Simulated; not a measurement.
```
The 3-layer 2H-MoTe2 (2H stacking) between two gates
1.0
     3.49914    0.00000    0.00000
    -1.74957    3.03034    0.00000
     0.00000    0.00000   65.23574
Te Mo
6 3
Direct
  0.33333 0.66667 0.36713
  0.33333 0.66667 0.42286
  0.00000 0.00000 0.47216
  0.00000 0.00000 0.52784
  0.33333 0.66667 0.57714
  0.33333 0.66667 0.63287
  0.00000 0.00000 0.39498
  0.33333 0.66667 0.50000
  0.00000 0.00000 0.60502
# method: plane-wave DFT, PBE-D3(BJ), built-in PAW (set soft_1); PAW set soft_1 (and 2 further levels or steps)
# program: unnamed code
# settings of one run: cutoff 420 eV, 24×24×1 k-mesh, Fermi-Dirac occupations, smearing width 0.02585 eV, 3 layers, stack 3-layer 2H-MoTe2 (2H stacking), gates two, opposite, displacement field 0, PAW set soft 1, distance from the layer to a gate 5 Å
# cost: 9 runs, 63 min in all on 4 threads of Arm Neoverse V1, shared host (the runs of this entry)
# notes: The program’s warnings: xc potential rough in thin density. Spin-orbit coupling is left out, which matters for the bands of elements this heavy.
# gap with uncharged gates: 0.729 eV
# electrostatic distance between the gates: 8.49 Å
# geometric distance between the gates: 27.3 Å
# gap at 3.62 V/nm: 0.594 eV
```

[Logs are printed without paths, hosts, clocks, repeated set-up lines and the standing remarks that a program may print on its own settings, such as how far it seeks lower states.]

[Hosts, paths, dates, database ids (printed as entryN), source tags and the programs' standing remarks are cut or masked in the printed files.]

[Maps of the electrostatic potential energy from the program leave out the sawtooth potential of an applied field or a dipole correction, so their vacuum need not be flat; planar profiles and work functions include it.]
